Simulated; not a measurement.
# H-terminated C(111): bands and core levels

What would XPS and angle-resolved spectra of H-terminated C(111) look like?

Calculated with an electronic-structure code; DFT, PBE, plane-wave PAW, default files, scalar-relativistic.

## (1) The starting structure

The cell holds 32 atoms: 8 H and 24 C. Cell: a = 5.044 Å, b = 5.044 Å, c = 20.764 Å, α = 90.0°, β = 90.0°, γ = 60.0°. It derives from C. How the cell was made: terminated face; group: H; share of top atoms: 1; rest: H; oxygen in back bonds: 0; lower face: H. Regions: ad, 4 atoms (4 H); L1, 4 atoms (4 C); L2, 4 atoms (4 C); L3, 4 atoms (4 C); mid, 4 atoms (4 C); rest, 12 atoms (8 C and 4 H). Vacuum lies along c.

## (2) Relaxing the atoms

Levels and vacuum steps follow bond lengths, so the atoms are relaxed first. 12 atoms are held to stand for the bulk. A dipole correction cancels the field between unlike faces.

Input file input.yaml:

```yaml
crystal:
  lattice:
    - [5.044499777, 0.0, 0.0]
    - [2.5222498885, 4.3686649563, 0.0]
    - [0.0, 0.0, 20.7636689229]
  atoms:
    - { symbol: H, position: [0.0, 0.0, 0.662872683] }
    - { symbol: H, position: [0.5, 0.0, 0.662872683] }
    - { symbol: H, position: [0.0, 0.5, 0.662872683] }
    - { symbol: H, position: [0.5, 0.5, 0.662872683] }
    - { symbol: C, position: [0.0, 0.0, 0.613748417] }
    - { symbol: C, position: [0.5, 0.0, 0.613748417] }
    - { symbol: C, position: [0.0, 0.5, 0.613748417] }
    - { symbol: C, position: [0.5, 0.5, 0.613748417] }
    - { symbol: C, position: [0.833333333, 0.333333333, 0.588952601] }
    - { symbol: C, position: [0.333333333, 0.333333333, 0.588952601] }
    - { symbol: C, position: [0.833333333, 0.833333333, 0.588952601] }
    - { symbol: C, position: [0.333333333, 0.833333333, 0.588952601] }
    - { symbol: C, position: [0.833333333, 0.333333333, 0.514565155] }
    - { symbol: C, position: [0.333333333, 0.333333333, 0.514565155] }
    - { symbol: C, position: [0.833333333, 0.833333333, 0.514565155] }
    - { symbol: C, position: [0.333333333, 0.833333333, 0.514565155] }
    - { symbol: C, position: [0.166666667, 0.166666667, 0.489769339] }
    - { symbol: C, position: [0.666666667, 0.166666667, 0.489769339] }
    - { symbol: C, position: [0.166666667, 0.666666667, 0.489769339] }
    - { symbol: C, position: [0.666666667, 0.666666667, 0.489769339] }
    - { symbol: C, position: [0.166666667, 0.166666667, 0.415381893] }
    - { symbol: C, position: [0.666666667, 0.166666667, 0.415381893] }
    - { symbol: C, position: [0.166666667, 0.666666667, 0.415381893] }
    - { symbol: C, position: [0.666666667, 0.666666667, 0.415381893] }
    - { symbol: C, position: [0.0, 0.0, 0.390586078] }
    - { symbol: C, position: [0.5, 0.0, 0.390586078] }
    - { symbol: C, position: [0.0, 0.5, 0.390586078] }
    - { symbol: C, position: [0.5, 0.5, 0.390586078] }
    - { symbol: H, position: [0.0, 0.0, 0.337127317] }
    - { symbol: H, position: [0.5, 0.0, 0.337127317] }
    - { symbol: H, position: [0.0, 0.5, 0.337127317] }
    - { symbol: H, position: [0.5, 0.5, 0.337127317] }
kpoints:
  mp_grid: { grid: [6, 6, 1] }
scf:
  occupations: { method: fermi_dirac, width: 0.02 }
  n_extra_bands: 23
hamiltonian:
  xc: pbe
  pseudopotentials: { kind: paw }
output:
  forces: true
  write_potential: true
  volumetric_format: []
efield:
  axis: 3
  dipole_correction: true
relax:
  f_tol: 0.03
  max_steps: 70
  constraints: [{ sites: [20, 21, 22, 23, 24, 25, 26, 27, 28, 29, 30, 31] }]
```

Launch:

```
$ dft run input.yaml --threads 4 --pin off --max-ram 11264MiB --backend cpu --events-out ev --progress --plain --runs-dir out
```

Numbers of over 12 decimals in the logs are rounded to 6 here.

The log of the run:

```text
scf.n_extra_bands = 23 over 52 filled bands (N_el = 104.0): the run solves 75 bands
Engine: dft, aarch64-unknown-linux-gnu
Pseudopotentials: kind: paw
Pseudopotential: H, paw, valence charge 1, recommended cutoff 420 eV (normal), H.paw
Pseudopotential: C, paw, valence charge 4, recommended cutoff 420 eV (normal), C.paw
Functional definition: PBE
  parameter kappa = 0.804
  parameter beta = 0.066725
  exchange = pbe_x(kappa = kappa, mu = beta*pi^2/3)
  correlation = pbe_c(beta = beta)
Crystal: 32 atoms, lattice volume = 457.584 Å³
Basis set: ecut = 420 eV, 9015 PW (Γ), exchange–correlation on 72×72×288 points (8 copies of the dense FFT grid, shifted against one another)
Bands: 75, of which v1, the nominal top of the filled ones, is band 52 counted from 1 (51 counted from 0)
Symmetry: 24 space group operations
Space group: P3m1 (ITA 156), of the structure as read, at distance tolerance 7.7e-5 Å
k-points: 7 of 36 (time reversal used)
Non-local potential: H, projectors of the file, l = 0: 2, l = 1: 1
Non-local potential: C, projectors of the file, l = 0: 2, l = 1: 2, l = 2: 1
PAW form: soft (Blöchl's): semilocal exchange-correlation on the pseudo side does not see the compensation charge
PAW one-centre angular grid: H, 110 points (default); XC on 64 Gauss nodes
PAW one-centre angular grid: C, 110 points (default); XC on 64 Gauss nodes
Initial density: superposition of atomic densities (neutral atoms: chi_scale 0, normalization atom), corrected by the library's trained network
Initial wavefunctions: pseudopotential atomic-orbital guess
Functional: x = pbe(κ = 0.804, μ = 0.219515), c = pbe(β = 0.066725)
SCF iter   1: F=—  HF=-6148.451969 eV  |F-HF|=—  |Δ(HF+E_count)|=         —  Δρ=3.29e-3  dr2=2.02e-1  ethr=1.77e-3  p=0.022 e·Å  D=8.72e-3 V/Å  ΔV_dip=-0.18 eV  dr2_dipole=7.09e-4  V_vac-E_F(+/−)=2.79/2.97 eV  ⟨swp⟩=15.6  Hψ=4387  notcnv=0  defer=40
efield: sawtooth ramp at fractional position 0.9500 (placed from the atoms, in the widest stretch of the axis that holds none; the zero of the levels goes with the place), width 0.1000; the density the first Hamiltonian is built on has a dipole p = 0.022 e·Å; the dipole correction subtracts the counter field D = 8.72e-3 V/Å, which shifts the + side's vacuum level by -0.18 eV against the − side's; the planar-averaged density in the ramp window peaks in size at 1.4e-4 e/Å³
preconditioner: auto → Resta (q_TF=auto, 2.131 Å⁻¹)  ε∞=2.4  [insulator: Δε(μ)=3.080 eV  Ē_g=15.201 eV  σ=0.020 eV  W_gap=1.00  n_scr=80 (ndim 8)  ℏωp=17.7 eV  f_vac=0.575  D(μ)=0.00/eV (n_scr^D=0)  ε∞_Penn≈2.4  vacuum switching on, ρ_ref=1.7e-2 e/Å³]
SCF iter   2: F=—  HF=-6148.419129 eV  |F-HF|=—  |Δ(HF+E_count)|=   3.28e-2  Δρ=2.58e-3  dr2=2.59e-2  ethr=1.94e-4  p=0.018 e·Å  D=6.93e-3 V/Å  ΔV_dip=-0.14 eV  dr2_dipole=2.44e-4  V_vac-E_F(+/−)=2.42/2.56 eV  ⟨swp⟩=3.0  Hψ=817  notcnv=0  defer=128
SCF iter   3: F=—  HF=-6148.418366 eV  |F-HF|=—  |Δ(HF+E_count)|=   7.63e-4  Δρ=1.01e-3  dr2=5.16e-3  ethr=2.49e-5  p=0.034 e·Å  D=1.35e-2 V/Å  ΔV_dip=-0.28 eV  dr2_dipole=3.71e-5  V_vac-E_F(+/−)=2.20/2.48 eV  ⟨swp⟩=3.4  Hψ=683  notcnv=0  defer=128
SCF iter   4: F=—  HF=-6148.418793 eV  |F-HF|=—  |Δ(HF+E_count)|=   4.27e-4  Δρ=2.17e-4  dr2=2.79e-4  ethr=4.96e-6  p=0.033 e·Å  D=1.31e-2 V/Å  ΔV_dip=-0.27 eV  dr2_dipole=5.28e-5  V_vac-E_F(+/−)=2.04/2.31 eV  ⟨swp⟩=4.3  Hψ=852  notcnv=0  defer=128
SCF iter   5: F=—  HF=-6148.418781 eV  |F-HF|=—  |Δ(HF+E_count)|=   1.13e-5  Δρ=7.90e-5  dr2=2.61e-5  ethr=2.68e-7  p=0.037 e·Å  D=1.46e-2 V/Å  ΔV_dip=-0.30 eV  dr2_dipole=3.55e-6  V_vac-E_F(+/−)=2.02/2.33 eV  ⟨swp⟩=2.0  Hψ=821  notcnv=0  defer=128
SCF iter   6: F=-6148.418804 eV  HF=-6148.418806 eV  |F-HF|=2.06e-6  |Δ(HF+E_count)|=   2.49e-5  Δρ=2.95e-5  dr2=4.49e-6  ethr=2.16e-8  p=0.036 e·Å  D=1.42e-2 V/Å  ΔV_dip=-0.29 eV  dr2_dipole=6.96e-7  V_vac-E_F(+/−)=2.03/2.33 eV  ⟨swp⟩=12.0  Hψ=4853  notcnv=0
SCF 1 converged in 6 iterations: F = -6148.418804 eV  dr2 = 4.49e-6
  greatest PAW one-centre occupation: 0.659 electrons in one spin orbital (limit 2), on the C atom at site 7 (counted from 0), in its partial waves of l = 0
relax step   1: F+E_penalty+E_count = -6148.41880413 eV  Δ(F+E_penalty+E_count) = +0.000e0 eV  max|allowed force component| = 3.923e0 eV/Å  Δτ_max = 0.0000 Å  (6 SCF iters, dr2 threshold 2.25e-5 eV, accepted)
Initial density: handed on by an earlier stage of this run
Initial wavefunctions: those handed on with the density
iter 1 solved again at ethr=1.08e-4 eV; its pass at ethr=3.10e-3 eV (dr2=1.12e-1 eV) is discarded
SCF iter   1: F=—  HF=-6148.954466 eV  |F-HF|=—  |Δ(HF+E_count)|=         —  Δρ=5.90e-3  dr2=1.10e-1  ethr=1.08e-4  p=0.036 e·Å  D=1.42e-2 V/Å  ΔV_dip=-0.29 eV  dr2_dipole=3.57e-4  V_vac-E_F(+/−)=2.05/2.35 eV  ⟨swp⟩=2.0  Hψ=1602  notcnv=0  defer=127
efield: sawtooth ramp at fractional position 0.9500 (handed on by an earlier solve), width 0.1000; the density the first Hamiltonian is built on has a dipole p = 0.036 e·Å; the dipole correction subtracts the counter field D = 1.42e-2 V/Å, which shifts the + side's vacuum level by -0.29 eV against the − side's; the planar-averaged density in the ramp window peaks in size at 3.4e-6 e/Å³
preconditioner: auto → Resta (q_TF=auto, 2.131 Å⁻¹)  ε∞=2.4  [insulator: Δε(μ)=2.612 eV  Ē_g=14.920 eV  σ=0.020 eV  W_gap=1.00  n_scr=80 (ndim 8)  ℏωp=17.7 eV  f_vac=0.577  D(μ)=0.00/eV (n_scr^D=0)  ε∞_Penn≈2.4  vacuum switching on, ρ_ref=1.6e-2 e/Å³]
SCF iter   2: F=—  HF=-6148.924869 eV  |F-HF|=—  |Δ(HF+E_count)|=   2.96e-2  Δρ=2.37e-3  dr2=1.24e-2  ethr=1.05e-4  p=0.024 e·Å  D=9.39e-3 V/Å  ΔV_dip=-0.19 eV  dr2_dipole=3.39e-4  V_vac-E_F(+/−)=2.14/2.34 eV  ⟨swp⟩=3.0  Hψ=730  notcnv=0  defer=127
SCF iter   3: F=—  HF=-6148.922007 eV  |F-HF|=—  |Δ(HF+E_count)|=   2.86e-3  Δρ=6.12e-4  dr2=8.97e-4  ethr=1.19e-5  p=0.010 e·Å  D=4.02e-3 V/Å  ΔV_dip=-0.08 eV  dr2_dipole=1.39e-5  V_vac-E_F(+/−)=2.22/2.30 eV  ⟨swp⟩=2.7  Hψ=768  notcnv=0  defer=127
SCF iter   4: F=—  HF=-6148.921897 eV  |F-HF|=—  |Δ(HF+E_count)|=   1.10e-4  Δρ=1.05e-4  dr2=4.10e-5  ethr=8.63e-7  p=0.012 e·Å  D=4.70e-3 V/Å  ΔV_dip=-0.10 eV  dr2_dipole=4.73e-6  V_vac-E_F(+/−)=2.21/2.31 eV  ⟨swp⟩=2.0  Hψ=859  notcnv=0  defer=127
SCF iter   5: F=-6148.921903 eV  HF=-6148.921903 eV  |F-HF|=7.30e-7  |Δ(HF+E_count)|=   6.04e-6  Δρ=3.17e-5  dr2=4.96e-6  ethr=3.94e-8  p=0.011 e·Å  D=4.27e-3 V/Å  ΔV_dip=-0.09 eV  dr2_dipole=1.32e-6  V_vac-E_F(+/−)=2.22/2.31 eV  ⟨swp⟩=12.0  Hψ=4924  notcnv=0
SCF 2 converged in 5 iterations: F = -6148.921903 eV  dr2 = 4.96e-6
[...]
preconditioner: auto → Resta (q_TF=auto, 2.131 Å⁻¹)  ε∞=2.4  [insulator: Δε(μ)=2.771 eV  Ē_g=14.974 eV  σ=0.020 eV  W_gap=1.00  n_scr=80 (ndim 8)  ℏωp=17.7 eV  f_vac=0.575  D(μ)=0.00/eV (n_scr^D=0)  ε∞_Penn≈2.4  vacuum switching on, ρ_ref=1.6e-2 e/Å³]
SCF iter   2: F=—  HF=-6148.989043 eV  |F-HF|=—  |Δ(HF+E_count)|=   2.72e-5  Δρ=6.27e-6  dr2=1.15e-7  ethr=4.78e-10  p=-0.004 e·Å  D=-1.58e-3 V/Å  ΔV_dip=0.03 eV  dr2_dipole=3.81e-11  V_vac-E_F(+/−)=2.34/2.30 eV  ⟨swp⟩=2.3  Hψ=749  notcnv=0  defer=128
SCF iter   3: F=-6148.989043 eV  HF=-6148.989043 eV  |F-HF|=7.36e-9  |Δ(HF+E_count)|=   5.21e-8  Δρ=2.38e-6  dr2=2.23e-8  ethr=9.62e-11  p=-0.004 e·Å  D=-1.58e-3 V/Å  ΔV_dip=0.03 eV  dr2_dipole=4.11e-9  V_vac-E_F(+/−)=2.34/2.30 eV  ⟨swp⟩=9.0  Hψ=3306  notcnv=0
SCF 5 converged in 3 iterations: F = -6148.989043 eV  dr2 = 2.23e-8
relax step   5: F+E_penalty+E_count = -6148.98904313 eV  Δ(F+E_penalty+E_count) = -1.745e-7 eV  max|allowed force component| = 2.056e-2 eV/Å  Δτ_max = 0.0000 Å  (3 SCF iters, accepted)
NSCF: frozen V_eff on 7 k-points
the band table was solved once a step of the walk had ended and its energy, with any forces and stress, was formed, with the checks that follow a solve (4136 applications of the Hamiltonian). They found nothing against the state; the energy, forces and stress were not computed again (output.eigenvalues in the input reference)
WARN: The output density's exchange-correlation potential varies sharply where the density is thin. Do not read a vacuum level from v_tot or v_xc, or from such a field of the output density. On a cell that repeats whose density bears no net charge and no dipole along the vacuum's axis use v_es (v_loc + v_h of the components); under efield.dipole_correction with no amplitude use v_es + v_field, which holds any externa [...]
SCF converged after 3 iterations
Free energy (F): -6148.989043 eV
Harris-Foulkes:  -6148.989043 eV  (|F-HF|=7.36e-9)
Internal energy: -6148.989043 eV  (E = F + TS)
E sigma→0 (E₀):  -6148.989043 eV
Fermi energy:    2.879312 eV
Dipole field:    D = -0.001519 V/Å  (p = -0.003842 e·Å, saw-weighted, corrected)
Work function:   Φ+ = 2.3357 eV   Φ− = 2.3039 eV
Levels:          The Fermi level and band energies are counted from a zero that moves with the ramp; work functions are not
--- Per-component energies (eV) ---
  E_band       = -708.998761
  E_kinetic    = 2320.552118
  E_local      = -72676.755991  (includes V_loc(G=0)·N_el)
  E_nonlocal   = 654.247127
  E_hartree    = 35350.332587
  E_xc         = -1239.707098
  E_vxc        = -1541.909327  (∫ρ·V_xc dr)
  E_paw        = -2386.075605  (= ΣΔE_a)
  E_vpaw       = -165.779333  (= ΣTr[D̂ρ^β])
  E_aug_tail   = -0.010621  (compensation charges beyond the density's cutoff)
  E_efield     = 0.000003  (sawtooth field / dipole correction)
  E_vefield    = 0.006864  (∫n·V_field dr)
  E_ewald      = 31828.428437
  E_smearing   = -0.000000  (= −TS)
  E_closure    = -0.000000  (closes the sum)
  Σ components = -6148.989043   (vs F -6148.989043, Δ=0.00e0)
--- Forces (eV/Å), atoms counted from 1 ---
  atom   1  H      0.00000000    -0.00000000     0.00421130
  atom   2  H      0.00000000    -0.00000000     0.00421130
  atom   3  H      0.00000000    -0.00000000     0.00421130
  atom   4  H      0.00000000    -0.00000000     0.00421130
  atom   5  C      0.00000000     0.00000000    -0.01162891
  atom   6  C      0.00000000     0.00000000    -0.01162891
  atom   7  C      0.00000000     0.00000000    -0.01162891
  atom   8  C      0.00000000     0.00000000    -0.01162891
  atom   9  C      0.00000000    -0.00000000     0.02056421
  atom  10  C      0.00000000    -0.00000000     0.02056421
  atom  11  C      0.00000000    -0.00000000     0.02056421
  atom  12  C     -0.00000000    -0.00000000     0.02056421
  atom  13  C     -0.00000000     0.00000000    -0.01770661
  atom  14  C      0.00000000     0.00000000    -0.01770661
  atom  15  C     -0.00000000     0.00000000    -0.01770661
  atom  16  C     -0.00000000     0.00000000    -0.01770661
  atom  17  C     -0.00000000    -0.00000000     0.00982430
  atom  18  C      0.00000000    -0.00000000     0.00982430
  atom  19  C     -0.00000000    -0.00000000     0.00982430
  atom  20  C     -0.00000000    -0.00000000     0.00982430
  atom  21  C     -0.00000000     0.00000000    -0.89581252
  atom  22  C     -0.00000000     0.00000000    -0.89581252
  atom  23  C     -0.00000000     0.00000000    -0.89581252
  atom  24  C     -0.00000000     0.00000000    -0.89581252
  atom  25  C      0.00000000    -0.00000000     0.77734377
  atom  26  C      0.00000000    -0.00000000     0.77734377
  atom  27  C      0.00000000    -0.00000000     0.77734377
  atom  28  C      0.00000000    -0.00000000     0.77734377
  atom  29  H      0.00000000     0.00000000     0.11319583
  atom  30  H      0.00000000     0.00000000     0.11319583
  atom  31  H      0.00000000     0.00000000     0.11319583
  atom  32  H      0.00000000     0.00000000     0.11319583
  max |Σ_I F_I| component: 3.45e-5 eV/Å
--- Band table (eV; the first three rows and the last of 7) ---
  k-point 0: bands = [... 48 lower, 0.4282, 0.4282, 1.4869, 1.4869, 4.2579, 4.5229, 5.6603, 6.3937, ... 19 higher]
  k-point 1: bands = [... 48 lower, -0.0390, 0.1166, 0.7672, 1.2268, 4.4526, 4.6641, 5.8300, 6.6091, ... 19 higher]
  k-point 2: bands = [... 48 lower, -0.8567, -0.6245, -0.1179, 0.5710, 5.0065, 5.0771, 6.3612, 6.4551, ... 19 higher]
  k-point 6: bands = [... 48 lower, -2.2348, -0.3230, -0.3230, -0.3230, 6.3243, 6.3243, 6.3243, 6.3357, ... 19 higher]
--- Relaxed structure (5 steps of the walk, 5 accepted, 0 SCFs on fresh bases) ---
  F+E_penalty+E_count = -6148.98904313 eV   max|allowed force component| = 2.056e-2 eV/Å
  atoms:
    - { symbol: H, position: [2.0967986985758125e-18, 0, 0.666314] }
    - { symbol: H, position: [0.5, 0, 0.666314] }
    - { symbol: H, position: [0.0, 0.5, 0.666314] }
    - { symbol: H, position: [0.500000, 0.5, 0.666314] }
    - { symbol: C, position: [-5.126883545084816e-19, 0, 0.612907] }
    - { symbol: C, position: [0.5, 0, 0.612907] }
    - { symbol: C, position: [0.0, 0.5, 0.612907] }
    - { symbol: C, position: [0.500000, 0.5, 0.612907] }
    - { symbol: C, position: [0.833333, 0.333333, 0.589393] }
    - { symbol: C, position: [0.333333, 0.333333, 0.589393] }
    - { symbol: C, position: [0.833333, 0.833333, 0.589393] }
    - { symbol: C, position: [0.333333, 0.833333, 0.589393] }
    - { symbol: C, position: [0.833333, 0.333333, 0.514621] }
    - { symbol: C, position: [0.333333, 0.333333, 0.514621] }
    - { symbol: C, position: [0.833333, 0.833333, 0.514621] }
    - { symbol: C, position: [0.333333, 0.833333, 0.514621] }
    - { symbol: C, position: [0.166667, 0.166667, 0.489839] }
    - { symbol: C, position: [0.666667, 0.166667, 0.489839] }
    - { symbol: C, position: [0.166667, 0.666667, 0.489839] }
    - { symbol: C, position: [0.666667, 0.666667, 0.489839] }
    - { symbol: C, position: [0.166667, 0.166667, 0.415381893] }
    - { symbol: C, position: [0.666667, 0.166667, 0.415381893] }
    - { symbol: C, position: [0.166667, 0.666667, 0.415381893] }
    - { symbol: C, position: [0.666667, 0.666667, 0.415381893] }
    - { symbol: C, position: [0.0, 0.0, 0.390586078] }
    - { symbol: C, position: [0.5, 0.0, 0.390586078] }
    - { symbol: C, position: [0.0, 0.5, 0.390586078] }
    - { symbol: C, position: [0.500000, 0.5, 0.390586078] }
    - { symbol: H, position: [0.0, 0.0, 0.337127317] }
    - { symbol: H, position: [0.5, 0.0, 0.337127317] }
    - { symbol: H, position: [0.0, 0.5, 0.337127317] }
    - { symbol: H, position: [0.500000, 0.5, 0.337127317] }
```

Run time: 37 s. Hardware: 4 threads of Arm Neoverse N1, shared host; peak memory 1 GiB.

The steps of the relaxation:

```tsv
step	energy less that of the first step (eV)	largest force component (eV/Å)
1	0.0000	3.9234
2	-0.5031	1.1646
3	-0.5682	0.1705
4	-0.5702	0.0205
5	-0.5702	0.0206
```

The run keeps the 24 symmetry operations that it works with, so distortions that break them were not tested.

The atoms that moved most (Å):

```tsv
atom	dx	dy	dz	length
H1	0.000	0.000	0.071	0.071
H2	0.000	0.000	0.071	0.071
H3	0.000	0.000	0.071	0.071
H4	0.000	0.000	0.071	0.071
C5	0.000	0.000	-0.017	0.017
C6	0.000	0.000	-0.017	0.017
C7	0.000	0.000	-0.017	0.017
C8	0.000	0.000	-0.017	0.017
```

Numbers from this step:

```
free energy                                                         : -6148.9890 eV
Fermi energy                                                        : 2.879 eV
symmetry operations                                                 : 24
gap on the k-mesh                                                   : 2.771 eV
ionisation potential, upper face                                    : 3.729 eV
upper vacuum level less the lowest empty level (Kohn–Sham affinity) : 0.9577 eV
ionisation potential, lower face                                    : 3.696 eV
```

The relaxation ends 18 meV an atom lower, with a largest force component of 0.021 eV/Å on the free atoms.

(Part 1 of 3 ends here.)

[Logs are printed without paths, hosts, clocks, repeated set-up lines and the standing remarks that a program may print on its own settings, such as how far it seeks lower states.]

[Hosts, paths, dates, database ids (printed as entryN), source tags and the programs' standing remarks are cut or masked in the printed files.]

[Maps of the electrostatic potential energy from the program leave out the sawtooth potential of an applied field or a dipole correction, so their vacuum need not be flat; work functions include it.]
